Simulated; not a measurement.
# CCH3 on Al(110), ontop start, 2x2 cell: work function, bands and core levels, part 2 of 6

Wanted: core-level shifts and unfolded surface bands for CCH3 on Al(110), ontop start, 2x2 cell.

DFT, PBE, plane-wave PAW, default files, scalar-relativistic.

So far, work function, upper face (eV): step 2 (the clean face) 3.95.

**3. Relaxing the atoms**

System of this step: Al20H3C2. The cell holds 25 atoms: 3 H, 2 C and 20 Al. Cell: a = 8.080 Å, b = 5.713 Å, c = 24.543 Å, α = 90.0°, β = 90.0°, γ = 90.0°. It derives from Al. How the cell was made: adsorbate; added: CCH3; site: ontop; coverage 0.25 monolayer; cell: 2x2; on one face. Regions: ad, 5 atoms (3 H and 2 C); L1, 4 atoms (4 Al); L2, 4 atoms (4 Al); L3, 4 atoms (4 Al); rest, 8 atoms (8 Al). Vacuum lies along c.

Levels and vacuum steps follow bond lengths, so the atoms are relaxed first. 12 atoms are held to stand for the bulk. A dipole correction cancels the field between unlike faces.

File input.yaml:

```yaml
crystal:
  lattice:
    - [8.08, 0.0, 0.0]
    - [0.0, 5.713422792, 0.0]
    - [0.0, 0.0, 24.543422792]
  atoms:
    - { symbol: H, position: [0.128570367, 0.0, 0.69441915] }
    - { symbol: H, position: [0.937966028, 0.155773524, 0.69441915] }
    - { symbol: H, position: [0.939065957, 0.844226476, 0.69441915] }
    - { symbol: C, position: [0.001267117, 0.0, 0.678936387] }
    - { symbol: C, position: [0.001198406, 0.0, 0.617820217] }
    - { symbol: Al, position: [0.0, 0.0, 0.538369196] }
    - { symbol: Al, position: [0.5, 0.0, 0.538369196] }
    - { symbol: Al, position: [0.0, 0.5, 0.538369196] }
    - { symbol: Al, position: [0.5, 0.5, 0.538369196] }
    - { symbol: Al, position: [0.25, 0.25, 0.480172109] }
    - { symbol: Al, position: [0.75, 0.25, 0.480172109] }
    - { symbol: Al, position: [0.25, 0.75, 0.480172109] }
    - { symbol: Al, position: [0.75, 0.75, 0.480172109] }
    - { symbol: Al, position: [0.0, 0.0, 0.421975023] }
    - { symbol: Al, position: [0.5, 0.0, 0.421975023] }
    - { symbol: Al, position: [0.0, 0.5, 0.421975023] }
    - { symbol: Al, position: [0.5, 0.5, 0.421975023] }
    - { symbol: Al, position: [0.25, 0.25, 0.363777937] }
    - { symbol: Al, position: [0.75, 0.25, 0.363777937] }
    - { symbol: Al, position: [0.25, 0.75, 0.363777937] }
    - { symbol: Al, position: [0.75, 0.75, 0.363777937] }
    - { symbol: Al, position: [0.0, 0.0, 0.30558085] }
    - { symbol: Al, position: [0.5, 0.0, 0.30558085] }
    - { symbol: Al, position: [0.0, 0.5, 0.30558085] }
    - { symbol: Al, position: [0.5, 0.5, 0.30558085] }
kpoints:
  mp_grid: { grid: [4, 6, 1] }
scf:
  occupations: { method: fermi_dirac, width: 0.05 }
  n_extra_bands: 19
hamiltonian:
  xc: pbe
  pseudopotentials: { kind: paw }
output:
  forces: true
  write_potential: true
  volumetric_format: []
efield:
  axis: 3
  dipole_correction: true
relax:
  f_tol: 0.03
  max_steps: 45
  constraints: [{ sites: [13, 14, 15, 16, 17, 18, 19, 20, 21, 22, 23, 24] }]
```

The run is started by

```bash
$ dft run input.yaml --threads 4 --pin off --max-ram 12288MiB --backend cpu --events-out ev --progress --plain --runs-dir out
```

Numbers of over 12 decimals in the logs are rounded to 6 here.

Log:

```text
[...]
Crystal: 25 atoms, lattice volume = 1133.034 Å³
Basis set: ecut = 420 eV, 22231 PW (Γ), exchange–correlation on 120×80×360 points (8 copies of the dense FFT grid, shifted against one another)
Bands: 55, of which v1, the nominal top of the filled ones, is band 36 counted from 1 (35 counted from 0)
Symmetry: 1 space group operations
[...]
k-points: 14 of 24 (time reversal used)
[...]
SCF iter   1: F=—  HF=-11291.398205 eV  |F-HF|=—  |Δ(HF+E_count)|=         —  Δρ=2.56e-3  dr2=2.26e-1  ethr=1.77e-3  p=-0.044 e·Å  D=-7.01e-3 V/Å  ΔV_dip=0.17 eV  dr2_dipole=7.91e-2  V_vac-E_F(+/−)=4.14/3.97 eV  ⟨swp⟩=9.6  Hψ=4757  notcnv=0  defer=22
[...]
SCF iter   7: F=-11291.374486 eV  HF=-11291.374491 eV  |F-HF|=4.20e-6  |Δ(HF+E_count)|=   3.07e-6  Δρ=1.97e-5  dr2=9.15e-6  ethr=3.17e-8  p=0.116 e·Å  D=1.86e-2 V/Å  ΔV_dip=-0.46 eV  dr2_dipole=3.18e-8  V_vac-E_F(+/−)=3.56/4.01 eV  ⟨swp⟩=13.4  Hψ=7357  notcnv=0
SCF 1 converged in 7 iterations: F = -11291.374486 eV  dr2 = 9.15e-6
[...]
relax step   1: F+E_penalty+E_count = -11291.37448635 eV  Δ(F+E_penalty+E_count) = +0.000e0 eV  max|allowed force component| = 1.660e0 eV/Å  Δτ_max = 0.0000 Å  (7 SCF iters, dr2 threshold 2.25e-5 eV, accepted)
[...]
SCF iter   7: F=-11291.550411 eV  HF=-11291.550474 eV  |F-HF|=6.31e-5  |Δ(HF+E_count)|=   5.96e-6  Δρ=5.09e-5  dr2=7.81e-5  ethr=1.41e-7  p=0.109 e·Å  D=1.75e-2 V/Å  ΔV_dip=-0.43 eV  dr2_dipole=5.65e-6  V_vac-E_F(+/−)=3.56/3.99 eV  ⟨swp⟩=12.1  Hψ=6891  notcnv=0
SCF 2 converged in 7 iterations: F = -11291.550411 eV  dr2 = 7.81e-5
[...]
relax step   2: F+E_penalty+E_count = -11291.55041063 eV  Δ(F+E_penalty+E_count) = -1.759e-1 eV  max|allowed force component| = 9.423e-1 eV/Å  Δτ_max = 0.1391 Å  (7 SCF iters, dr2 threshold 1.00e-4 eV, accepted)
SCF iter   1: F=—  HF=-11291.631340 eV  |F-HF|=—  |Δ(HF+E_count)|=         —  Δρ=4.56e-3  dr2=8.82e-1  ethr=1.63e-3  p=0.109 e·Å  D=1.75e-2 V/Å  ΔV_dip=-0.43 eV  dr2_dipole=1.78e-1  V_vac-E_F(+/−)=3.60/4.03 eV  ⟨swp⟩=2.0  Hψ=1698  notcnv=0  defer=80
[...]
SCF iter   6: F=-11291.583161 eV  HF=-11291.583185 eV  |F-HF|=2.34e-5  |Δ(HF+E_count)|=   1.02e-5  Δρ=4.01e-5  dr2=3.50e-5  ethr=7.82e-8  p=0.104 e·Å  D=1.67e-2 V/Å  ΔV_dip=-0.41 eV  dr2_dipole=4.90e-6  V_vac-E_F(+/−)=3.58/3.99 eV  ⟨swp⟩=12.6  Hψ=7262  notcnv=0
SCF 3 converged in 6 iterations: F = -11291.583161 eV  dr2 = 3.50e-5
[...]
relax step   3: F+E_penalty+E_count = -11291.58316118 eV  Δ(F+E_penalty+E_count) = -3.275e-2 eV  max|allowed force component| = 3.136e-1 eV/Å  Δτ_max = 0.0605 Å  (6 SCF iters, dr2 threshold 5.55e-5 eV, accepted)
[... from here on, the SCF cycles and remarks between the steps are left out ...]
relax step   4: F+E_penalty+E_count = -11291.58608411 eV  Δ(F+E_penalty+E_count) = -2.923e-3 eV  max|allowed force component| = 7.421e-2 eV/Å  Δτ_max = 0.0148 Å  (5 SCF iters, dr2 threshold 1.09e-5 eV, accepted)
relax step   5: F+E_penalty+E_count = -11291.58627176 eV  Δ(F+E_penalty+E_count) = -1.877e-4 eV  max|allowed force component| = 3.070e-2 eV/Å  Δτ_max = 0.0100 Å  (7 SCF iters, accepted)
relax step   6: F+E_penalty+E_count = -11291.58631721 eV  Δ(F+E_penalty+E_count) = -4.544e-5 eV  max|allowed force component| = 4.995e-3 eV/Å  Δτ_max = 0.0090 Å  (6 SCF iters, accepted)
relax step   7: F+E_penalty+E_count = -11291.58637742 eV  Δ(F+E_penalty+E_count) = -6.021e-5 eV  max|allowed force component| = 1.245e-2 eV/Å  Δτ_max = 0.0264 Å  (6 SCF iters, accepted)
relax step   8: F+E_penalty+E_count = -11291.58683056 eV  Δ(F+E_penalty+E_count) = -4.531e-4 eV  max|allowed force component| = 5.859e-2 eV/Å  Δτ_max = 0.0367 Å  (7 SCF iters, accepted)
relax step   9: F+E_penalty+E_count = -11291.58918046 eV  Δ(F+E_penalty+E_count) = -2.350e-3 eV  max|allowed force component| = 1.042e-1 eV/Å  Δτ_max = 0.0618 Å  (6 SCF iters, dr2 threshold 3.43e-6 eV, accepted)
relax step  10: F+E_penalty+E_count = -11291.60289383 eV  Δ(F+E_penalty+E_count) = -1.371e-2 eV  max|allowed force component| = 2.217e-1 eV/Å  Δτ_max = 0.1446 Å  (6 SCF iters, dr2 threshold 1.09e-5 eV, accepted)
relax step  11: F+E_penalty+E_count = -11291.65376627 eV  Δ(F+E_penalty+E_count) = -5.087e-2 eV  max|allowed force component| = 3.967e-1 eV/Å  Δτ_max = 0.1951 Å  (6 SCF iters, dr2 threshold 4.91e-5 eV, accepted)
relax step  12: F+E_penalty+E_count = -11291.78577421 eV  Δ(F+E_penalty+E_count) = -1.320e-1 eV  max|allowed force component| = 7.131e-1 eV/Å  Δτ_max = 0.1955 Å  (5 SCF iters, dr2 threshold 1.00e-4 eV, accepted)
relax step  13: F+E_penalty+E_count = -11292.07465389 eV  Δ(F+E_penalty+E_count) = -2.889e-1 eV  max|allowed force component| = 1.259e0 eV/Å  Δτ_max = 0.1941 Å  (6 SCF iters, dr2 threshold 1.00e-4 eV, accepted)
relax step  14: F+E_penalty+E_count = -11292.54931622 eV  Δ(F+E_penalty+E_count) = -4.747e-1 eV  max|allowed force component| = 1.747e0 eV/Å  Δτ_max = 0.1943 Å  (6 SCF iters, dr2 threshold 1.00e-4 eV, accepted)
relax step  15: F+E_penalty+E_count = -11292.97442115 eV  Δ(F+E_penalty+E_count) = -4.251e-1 eV  max|allowed force component| = 5.250e-1 eV/Å  Δτ_max = 0.1948 Å  (5 SCF iters, dr2 threshold 1.00e-4 eV, accepted)
relax step  16: F+E_penalty+E_count = -11293.15319411 eV  Δ(F+E_penalty+E_count) = -1.788e-1 eV  max|allowed force component| = 4.287e-1 eV/Å  Δτ_max = 0.1947 Å  (6 SCF iters, dr2 threshold 2.49e-5 eV, accepted)
relax step  17: F+E_penalty+E_count = -11293.27389380 eV  Δ(F+E_penalty+E_count) = -1.207e-1 eV  max|allowed force component| = 2.256e-1 eV/Å  Δτ_max = 0.1929 Å  (6 SCF iters, dr2 threshold 1.66e-5 eV, accepted)
relax step  18: F+E_penalty+E_count = -11293.35422006 eV  Δ(F+E_penalty+E_count) = -8.033e-2 eV  max|allowed force component| = 1.896e-1 eV/Å  Δτ_max = 0.1949 Å  (6 SCF iters, dr2 threshold 1.41e-5 eV, accepted)
relax step  19: F+E_penalty+E_count = -11293.39713450 eV  Δ(F+E_penalty+E_count) = -4.291e-2 eV  max|allowed force component| = 1.361e-1 eV/Å  Δτ_max = 0.1949 Å  (6 SCF iters, dr2 threshold 9.95e-6 eV, accepted)
relax step  20: F+E_penalty+E_count = -11293.43896226 eV  Δ(F+E_penalty+E_count) = -4.183e-2 eV  max|allowed force component| = 1.504e-1 eV/Å  Δτ_max = 0.1962 Å  (6 SCF iters, dr2 threshold 9.56e-6 eV, accepted)
relax step  21: F+E_penalty+E_count = -11293.51236709 eV  Δ(F+E_penalty+E_count) = -7.340e-2 eV  max|allowed force component| = 2.100e-1 eV/Å  Δτ_max = 0.1953 Å  (6 SCF iters, dr2 threshold 1.17e-5 eV, accepted)
relax step  22: F+E_penalty+E_count = -11293.67092883 eV  Δ(F+E_penalty+E_count) = -1.586e-1 eV  max|allowed force component| = 4.408e-1 eV/Å  Δτ_max = 0.1915 Å  (5 SCF iters, dr2 threshold 4.41e-5 eV, accepted)
relax step  23: F+E_penalty+E_count = -11293.84056773 eV  Δ(F+E_penalty+E_count) = -1.696e-1 eV  max|allowed force component| = 1.773e-1 eV/Å  Δτ_max = 0.1950 Å  (5 SCF iters, dr2 threshold 1.00e-4 eV, accepted)
relax step  24: F+E_penalty+E_count = -11293.88801062 eV  Δ(F+E_penalty+E_count) = -4.744e-2 eV  max|allowed force component| = 1.446e-1 eV/Å  Δτ_max = 0.1915 Å  (5 SCF iters, dr2 threshold 5.08e-6 eV, accepted)
relax step  25: F+E_penalty+E_count = -11293.92243552 eV  Δ(F+E_penalty+E_count) = -3.442e-2 eV  max|allowed force component| = 1.124e-1 eV/Å  Δτ_max = 0.2000 Å  (6 SCF iters, dr2 threshold 3.38e-6 eV, accepted)
relax step  26: F+E_penalty+E_count = -11293.94688862 eV  Δ(F+E_penalty+E_count) = -2.445e-2 eV  max|allowed force component| = 1.764e-1 eV/Å  Δτ_max = 0.1953 Å  (5 SCF iters, dr2 threshold 7.63e-6 eV, accepted)
relax step  27: F+E_penalty+E_count = -11293.95975690 eV  Δ(F+E_penalty+E_count) = -1.287e-2 eV  max|allowed force component| = 1.103e-1 eV/Å  Δτ_max = 0.1930 Å  (5 SCF iters, dr2 threshold 1.88e-5 eV, accepted)
relax step  28: F+E_penalty+E_count = -11293.96164158 eV  Δ(F+E_penalty+E_count) = -1.885e-3 eV  max|allowed force component| = 1.736e-1 eV/Å  Δτ_max = 0.1335 Å  (5 SCF iters, dr2 threshold 4.76e-6 eV, accepted)
relax step  29: F+E_penalty+E_count = -11293.96291725 eV  Δ(F+E_penalty+E_count) = -1.276e-3 eV  max|allowed force component| = 1.645e-2 eV/Å  Δτ_max = 0.0244 Å  (4 SCF iters, dr2 threshold 1.18e-5 eV, accepted)
[...]
SCF iter   3: F=-11293.962918 eV  HF=-11293.962918 eV  |F-HF|=5.52e-8  |Δ(HF+E_count)|=   3.00e-7  Δρ=1.66e-6  dr2=3.39e-8  ethr=1.41e-10  p=0.053 e·Å  D=8.43e-3 V/Å  ΔV_dip=-0.21 eV  dr2_dipole=8.32e-12  V_vac-E_F(+/−)=3.72/3.92 eV  ⟨swp⟩=9.8  Hψ=5694  notcnv=0
SCF 30 converged in 3 iterations: F = -11293.962918 eV  dr2 = 3.39e-8
[...]
relax step  30: F+E_penalty+E_count = -11293.96291840 eV  Δ(F+E_penalty+E_count) = -1.148e-6 eV  max|allowed force component| = 1.588e-2 eV/Å  Δτ_max = 0.0000 Å  (3 SCF iters, accepted)
NSCF: frozen V_eff on 14 k-points
the band table was solved once a step of the walk had ended and its energy, with any forces and stress, was formed, with the checks that follow a solve (5804 applications of the Hamiltonian). They found nothing against the state; the energy, forces and stress were not computed again (output.eigenvalues in the input reference)
[...]
SCF converged after 3 iterations
Free energy (F): -11293.962918 eV
[...]
Internal energy: -11293.889216 eV  (E = F + TS)
E sigma→0 (E₀):  -11293.926067 eV
Entropy (-TS):   -0.073702 eV (-2.948 meV/atom)
Fermi energy:    -0.104350 eV
Dipole field:    D = 0.008427 V/Å  (p = 0.052766 e·Å, saw-weighted, corrected)
Work function:   Φ+ = 3.7164 eV   Φ− = 3.9232 eV
[...]
--- Forces (eV/Å), atoms counted from 1 ---
  atom   1  H      0.01184944    -0.00034407     0.01588313
  atom   2  H     -0.00458700     0.00339171     0.00166271
  atom   3  H     -0.00373789    -0.00323478     0.00203423
  atom   4  C     -0.00044944    -0.00068781    -0.00770332
  atom   5  C      0.00155324     0.00010435    -0.00597939
  atom   6  Al     0.00315752     0.00238163     0.00217789
  atom   7  Al     0.00040262     0.00237824    -0.00021713
  atom   8  Al     0.00308300    -0.00235983     0.00221010
  atom   9  Al     0.00012240    -0.00208579    -0.00044315
  atom  10  Al    -0.00074053     0.00011899     0.00027994
  atom  11  Al    -0.00228703     0.00004781    -0.00100552
  atom  12  Al     0.00145910    -0.00021133     0.00029743
  atom  13  Al    -0.00434935    -0.00028619    -0.00365763
  atom  14  Al    -0.14860746    -0.11713646    -0.00939560
  atom  15  Al     0.24799760    -0.12540583    -0.20662633
  atom  16  Al    -0.14865453     0.11760474    -0.00888533
  atom  17  Al     0.24806514     0.12564746    -0.20672519
  atom  18  Al     0.00376877    -0.00006530    -0.19858269
  atom  19  Al    -0.09834344     0.00010782    -0.18197651
  atom  20  Al    -0.00697894     0.00008718    -0.19297588
  atom  21  Al    -0.04342010    -0.00002891     0.03077817
  atom  22  Al    -0.00535643    -0.00301953     0.23402672
  atom  23  Al    -0.02438494     0.10086267     0.25041896
  atom  24  Al    -0.00538608     0.00302936     0.23400399
  atom  25  Al    -0.02434552    -0.10089304     0.25037740
  max |Σ_I F_I| component: 1.70e-4 eV/Å
--- Band table (eV; the first three rows and the last of 14) ---
  k-point 0: bands = [... 32 lower, -1.0894, -1.0674, -0.8834, -0.4942, -0.0446, 0.3199, 0.3374, 0.5707, ... 15 higher]
  k-point 1: bands = [... 32 lower, -0.8569, -0.8220, -0.6652, -0.5054, -0.1291, 0.0260, 0.1226, 0.3496, ... 15 higher]
  k-point 2: bands = [... 32 lower, -0.6457, -0.5492, -0.5092, -0.2838, -0.1027, 0.4072, 0.6686, 0.7799, ... 15 higher]
  k-point 13: bands = [... 32 lower, -0.7183, -0.4771, -0.3023, -0.2241, 0.0006, 0.5520, 0.9654, 1.0250, ... 15 higher]
--- Relaxed structure (30 steps of the walk, 30 accepted, 0 SCFs on fresh bases) ---
  F+E_penalty+E_count = -11293.96291840 eV   max|allowed force component| = 1.588e-2 eV/Å
  atoms:
    - { symbol: H, position: [-0.085115, -0.249998, 0.654316] }
    - { symbol: H, position: [0.743180, -0.094718, 0.627898] }
    - { symbol: H, position: [0.742777, 0.595612, 0.627887] }
    - { symbol: C, position: [-0.177709, -0.249752, 0.621406] }
    - { symbol: C, position: [-0.097411, -0.249922, 0.565107] }
    - { symbol: Al, position: [0.017661, 0.022433, 0.535431] }
    - { symbol: Al, position: [0.490336, 0.00239255, 0.534436] }
    - { symbol: Al, position: [0.017624, 0.477666, 0.535442] }
    - { symbol: Al, position: [0.490360, 0.497632, 0.534438] }
    - { symbol: Al, position: [0.255438, 0.250029, 0.477690] }
    - { symbol: Al, position: [0.749854, 0.250039, 0.479184] }
    - { symbol: Al, position: [0.252842, 0.750011, 0.477265] }
    - { symbol: Al, position: [0.759193, 0.750063, 0.494346] }
    - { symbol: Al, position: [0.0, 0.0, 0.421975] }
    - { symbol: Al, position: [0.5, 0.0, 0.421975] }
    - { symbol: Al, position: [0.0, 0.500000, 0.421975] }
    - { symbol: Al, position: [0.5, 0.500000, 0.421975] }
    - { symbol: Al, position: [0.25, 0.250000, 0.363777937] }
    - { symbol: Al, position: [0.75, 0.250000, 0.363777937] }
    - { symbol: Al, position: [0.25, 0.75, 0.363777937] }
    - { symbol: Al, position: [0.75, 0.75, 0.363777937] }
    - { symbol: Al, position: [0.0, 0.0, 0.30558085] }
    - { symbol: Al, position: [0.5, 0.0, 0.30558085] }
    - { symbol: Al, position: [0.0, 0.500000, 0.30558085] }
    - { symbol: Al, position: [0.5, 0.500000, 0.30558085] }
```

The job ended after 4.1 min (4 threads of Intel Xeon 6975P-C (Granite Rapids), shared host; peak memory 2 GiB; 16 min of CPU time).

The steps of the relaxation (22 of 30):

```
step  energy less that of the first step (eV)  largest force component (eV/Å)
   1                                   0.0000                          1.6596
   2                                  -0.1759                          0.9423
   4                                  -0.2116                          0.0742
   5                                  -0.2118                          0.0307
   7                                  -0.2119                          0.0124
   8                                  -0.2123                          0.0586
   9                                  -0.2147                          0.1042
  11                                  -0.2793                          0.3967
  12                                  -0.4113                          0.7131
  13                                  -0.7002                          1.2591
  15                                  -1.5999                          0.5250
  16                                  -1.7787                          0.4287
  18                                  -1.9797                          0.1896
  19                                  -2.0226                          0.1361
  20                                  -2.0645                          0.1504
  22                                  -2.2964                          0.4408
  23                                  -2.4661                          0.1773
  24                                  -2.5135                          0.1446
  26                                  -2.5724                          0.1764
  27                                  -2.5853                          0.1103
  29                                  -2.5884                          0.0164
  30                                  -2.5884                          0.0159
```

The atoms that moved most (Å):

```
atom      dx      dy      dz  length
  H3  -1.586  -1.420  -1.633   2.683
  H2  -1.574  -1.431  -1.633   2.682
  C4  -1.446  -1.427  -1.412   2.474
  H1  -1.727  -1.428  -0.984   2.447
  C5  -0.797  -1.428  -1.294   2.085
Al13   0.074   0.000   0.348   0.356
 Al6   0.143   0.128  -0.072   0.205
 Al8   0.142  -0.128  -0.072   0.204
```

Numbers from this step:

| Quantity | Value |
| --- | --- |
| free energy | -11293.9629 eV |
| energy at zero smearing | -11293.9261 eV |
| smearing term TS | 0.07370 eV |
| Fermi energy | -0.1044 eV |
| symmetry operations | 1 |
| work function, upper face | 3.716 eV |
| work function, lower face | 3.923 eV |

The relaxation ends 104 meV an atom lower, with a largest force component of 0.016 eV/Å on the free atoms. For the work function, upper face, step 2 gave 3.95 eV; this run, with 25 atoms, gives 3.72 eV (-6 %).

[end of part 2 of 6]

[Logs are printed without paths, hosts, clocks, repeated set-up lines and the standing remarks that a program may print on its own settings, such as how far it seeks lower states.]

[Hosts, paths, dates, database ids (printed as entryN), source tags and the programs' standing remarks are cut or masked in the printed files.]

[Maps of the electrostatic potential energy from the program leave out the sawtooth potential of an applied field or a dipole correction, so their vacuum need not be flat; work functions include it.]
